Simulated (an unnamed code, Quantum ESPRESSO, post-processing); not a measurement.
# Charging Rh(111), 5 layers, part 4 of 6

How does the Fermi level of Rh(111), 5 layers move as charge is added against a counter-electrode?

Quantum ESPRESSO 7.5; plane-wave DFT, PBE, GBRV ultrasoft pseudopotentials; geometry by the unnamed code with PAW datasets.

So far. Step 6 (Self-consistent run: charge 0.0094 e): The electrode's potential over the Fermi level goes from 5.173 to 6.358 eV, the far face's from 5.165 to 5.162 eV. Step 7 (Ground state: charge 0.0188 e): The electrode's potential over the Fermi level goes from 6.358 to 7.554 eV, the far face's from 5.162 to 5.160 eV.

**8. Self-consistent run: charge 0.0375 e**

q5.in

```
&control
  prefix = 'q5'
  outdir = './out'
  pseudo_dir = './pseudo'
  calculation = 'scf'
  tprnfor = .true.
/
&system
  ibrav = 0
  nat = 5
  ntyp = 1
  ecutwfc = 40
  ecutrho = 200
  occupations = 'smearing'
  smearing = 'mv'
  degauss = 0.02
  assume_isolated = 'esm'
  esm_bc = 'bc3'
  tot_charge = 0.0375
/
&electrons
  conv_thr = 1e-08
  mixing_beta = 0.4
  electron_maxstep = 120
  mixing_mode = 'local-TF'
  startingpot = 'file'
/
ATOMIC_SPECIES
  Rh  102.9055  rh_pbe_v1.4.uspp.F.UPF
CELL_PARAMETERS angstrom
  2.68700576847903 -0.00000000002887 0.00000000000000
  1.34350288426451 2.32701525560373 0.00000000000000
  0.00000000000000 0.00000000000000 23.77572409170000
ATOMIC_POSITIONS crystal
  Rh  0.666666666667 0.666666666667 -0.121807153300
  Rh  0.000000000000 0.000000000000 -0.029531056300
  Rh  0.333333333333 0.333333333333 0.062745040700
  Rh  0.666666666667 0.666666666667 0.156102988297
  Rh  -0.000000000000 0.000000000000 0.247986275687
K_POINTS automatic
  12 12 1 0 0 0
```

On the command line:

```
$ cp -r out/q4.save out/q5.save
$ OMP_NUM_THREADS=1 mpirun -n 4 pw.x -nk 4 -in q5.in > q5.out
```

The program printed:

```text
[banner, memory and clock lines left out]
Program PWSCF v.7.5 starts
[...]
Message from routine setup:
[...]
number of electrons       =        74.96
     number of Kohn-Sham states=           45
     kinetic-energy cutoff     =      40.0000  Ry
     charge density cutoff     =     200.0000  Ry
[...]
number of k points=    19  Marzari-Vanderbilt smearing, width (Ry)=  0.0200
[...]
Dense  grid:    48071 G-vectors     FFT dimensions: (  24,  24, 216)
[...]
The initial density is read from file :
[...]
negative rho (up, down):  3.032E-01 0.000E+00
     Starting wfcs are   60 randomized atomic wfcs
[...]
negative rho (up, down):  3.040E-01 0.000E+00
[...]
estimated scf accuracy    <      42.46569225 Ry
[...]
negative rho (up, down):  3.039E-01 0.000E+00
[...]
estimated scf accuracy    <      20.04012405 Ry
[...]
negative rho (up, down):  3.039E-01 0.000E+00
[...]
estimated scf accuracy    <       0.46753004 Ry
[...]
negative rho (up, down):  3.039E-01 0.000E+00
[...]
estimated scf accuracy    <       0.07872758 Ry
[...]
negative rho (up, down):  3.034E-01 0.000E+00
[...]
estimated scf accuracy    <       0.08768504 Ry
[...]
negative rho (up, down):  3.034E-01 0.000E+00
[...]
estimated scf accuracy    <       0.10374348 Ry
[...]
negative rho (up, down):  3.030E-01 0.000E+00
[...]
estimated scf accuracy    <       0.09599300 Ry
[...]
negative rho (up, down):  3.027E-01 0.000E+00
[...]
estimated scf accuracy    <       0.13157558 Ry
[...]
negative rho (up, down):  3.028E-01 0.000E+00
[...]
estimated scf accuracy    <       0.01457068 Ry
[...]
negative rho (up, down):  3.028E-01 0.000E+00
[...]
estimated scf accuracy    <       0.02834476 Ry
[...]
negative rho (up, down):  3.030E-01 0.000E+00
[...]
estimated scf accuracy    <       0.02203566 Ry
[...]
negative rho (up, down):  3.031E-01 0.000E+00
[...]
estimated scf accuracy    <       0.00203296 Ry
[...]
negative rho (up, down):  3.031E-01 0.000E+00
[...]
estimated scf accuracy    <       0.00896063 Ry
[...]
negative rho (up, down):  3.031E-01 0.000E+00
[...]
estimated scf accuracy    <       0.00360516 Ry
[...]
negative rho (up, down):  3.032E-01 0.000E+00
[...]
estimated scf accuracy    <       0.00220671 Ry
[...]
negative rho (up, down):  3.032E-01 0.000E+00
[...]
estimated scf accuracy    <       0.00385463 Ry
[...]
negative rho (up, down):  3.031E-01 0.000E+00
[...]
estimated scf accuracy    <       0.00205256 Ry
[...]
negative rho (up, down):  3.032E-01 0.000E+00
[...]
estimated scf accuracy    <       0.00161970 Ry
[...]
negative rho (up, down):  3.032E-01 0.000E+00
[...]
estimated scf accuracy    <       0.00006882 Ry
[...]
negative rho (up, down):  3.031E-01 0.000E+00
[...]
estimated scf accuracy    <       0.00006161 Ry
[...]
negative rho (up, down):  3.031E-01 0.000E+00
[...]
estimated scf accuracy    <       0.00007512 Ry
[...]
negative rho (up, down):  3.031E-01 0.000E+00
[...]
estimated scf accuracy    <       0.00009807 Ry
[...]
negative rho (up, down):  3.032E-01 0.000E+00
[...]
estimated scf accuracy    <       0.00012341 Ry
[...]
negative rho (up, down):  3.032E-01 0.000E+00
[...]
estimated scf accuracy    <       0.00010360 Ry
[...]
negative rho (up, down):  3.032E-01 0.000E+00
[...]
estimated scf accuracy    <       0.00007598 Ry
[...]
negative rho (up, down):  3.032E-01 0.000E+00
[...]
estimated scf accuracy    <       0.00008069 Ry
[...]
negative rho (up, down):  3.033E-01 0.000E+00
[...]
estimated scf accuracy    <       0.00006612 Ry
[...]
negative rho (up, down):  3.034E-01 0.000E+00
[...]
estimated scf accuracy    <       0.00003421 Ry
[...]
negative rho (up, down):  3.033E-01 0.000E+00
[...]
estimated scf accuracy    <       0.00000355 Ry
[...]
negative rho (up, down):  3.032E-01 0.000E+00
[...]
estimated scf accuracy    <       0.00000079 Ry
[...]
negative rho (up, down):  3.033E-01 0.000E+00
[...]
estimated scf accuracy    <       0.00000040 Ry
[...]
negative rho (up, down):  3.033E-01 0.000E+00
[...]
estimated scf accuracy    <       0.00000005 Ry
[...]
negative rho (up, down):  3.033E-01 0.000E+00
[...]
estimated scf accuracy    <       0.00000004 Ry
[...]
negative rho (up, down):  3.033E-01 0.000E+00
[...]
estimated scf accuracy    <       0.00000003 Ry
[...]
negative rho (up, down):  3.033E-01 0.000E+00
[...]
estimated scf accuracy    <       0.00000002 Ry
[...]
negative rho (up, down):  3.033E-01 0.000E+00
[...]
the Fermi energy is    -9.9668 ev
!    total energy              =    -855.86568430 Ry
     estimated scf accuracy    <          8.8E-09 Ry
     smearing contrib. (-TS)   =       0.00042291 Ry
     internal energy E=F+TS    =    -855.86610721 Ry
[...]
one-electron contribution = -102732.18102631 Ry
     hartree contribution      =   51348.35590520 Ry
     xc contribution           =    -149.58984889 Ry
     ewald contribution        =   50677.54886279 Ry
     convergence has been achieved in  36 iterations
     negative rho (up, down):  3.033E-01 0.000E+00
[...]
Total force =     0.010174     Total SCF correction =     0.000976
[...]
```

Numbers from this step:

```
Fermi energy                                                   : -9.967 eV
vacuum line at the lower end of the cell, over the Fermi level : 5.174 eV
slope of the potential above                                   : 1.086 eV/Å
vacuum line at the upper end of the cell, over the Fermi level : 9.964 eV
```

The electrode's potential over the Fermi level goes from 7.554 to 9.964 eV, the far face's from 5.160 to 5.174 eV.

Gauss's law asks for a slope of 180.95 q/A = 1.085 eV/Å in the gap; the run gives 1.086.

Each curve counts from the Fermi level of its own run.

The potential energy (potential at -0.0188 e) oscillates, so the rows of the table below give means over windows of 2.2 Å about each position, cut where the curve ends. Its maxima inside the range that stand out by 2 % of the span (Å: eV): -1.8: -0.659, 0.4: -0.887, 2.6: -0.630, 4.8: -0.716, 8.2: 4.67. Its minima: -2.9: -18.9, -0.7: -19.1, 1.5: -19.1, 3.7: -19.1, 5.9: -18.8.

The runs together. Potential energy against z; means over each step:

```
 z (Å)  potential at -0.0188 e (eV)  potential at -0.0094 e (eV)  potential at 0 e (eV)  potential at 0.0094 e (eV)  potential at 0.0188 e (eV)  potential at 0.0375 e (eV)
-10.79                         5.17                         5.16                   5.16                        5.16                        5.16                        5.17
 -8.59                         5.17                         5.16                   5.16                        5.16                        5.16                        5.17
 -6.39                         5.15                         5.14                   5.15                        5.14                        5.14                        5.15
 -4.19                       -0.479                       -0.484                 -0.482                      -0.485                      -0.487                      -0.473
 -1.99                        -9.82                        -9.83                  -9.83                       -9.83                       -9.83                       -9.82
  0.21                        -10.0                        -10.0                  -10.0                       -10.0                       -10.0                       -10.0
  2.41                        -9.76                        -9.76                  -9.76                       -9.76                       -9.76                       -9.76
  4.61                        -9.96                        -9.96                  -9.96                       -9.96                       -9.96                       -9.96
  6.81                        -4.53                        -4.51                  -4.49                       -4.47                       -4.45                       -4.39
  9.01                         4.34                         4.72                   5.12                        5.53                        5.95                        6.81
 11.21                         3.36                         4.26                   5.17                        6.10                        7.04                        8.94
```

**9. Potential against charge, and the capacitance**

Numbers from this step:

```
mean capacitance (straight-line fit) : 2.027 μF/cm²
effective gap ε₀/C                   : 4.368 Å
```

Table of electrode's potential less the Fermi level by charge of the slab:

```
charge of the slab (1e13 e/cm²)  electrode's potential less the Fermi level (eV)
                          -3.01                                             2.85
                          -1.50                                             4.00
                           0.00                                             5.17
                           1.50                                             6.36
                           3.01                                             7.55
                           6.00                                             9.96
```

Differential capacitance against charge of the slab:

```
charge of the slab (1e13 e/cm²)  differential capacitance (μF/cm²)
                          -2.26                               2.09
                          -0.75                               2.06
                           0.75                               2.03
                           2.26                               2.01
                           4.50                               1.99
```

(Continued in part 5 of 6.)

[Logs are printed without paths, hosts, clocks, repeated set-up lines and the standing remarks that a program may print on its own settings, such as how far it seeks lower states.]

[Hosts, paths, dates, database ids (printed as entryN), source tags and the programs' standing remarks are cut or masked in the printed files.]

[Maps of the electrostatic potential energy from the unnamed code leave out the sawtooth potential of an applied field or a dipole correction, so their vacuum need not be flat; planar profiles and work functions include it.]
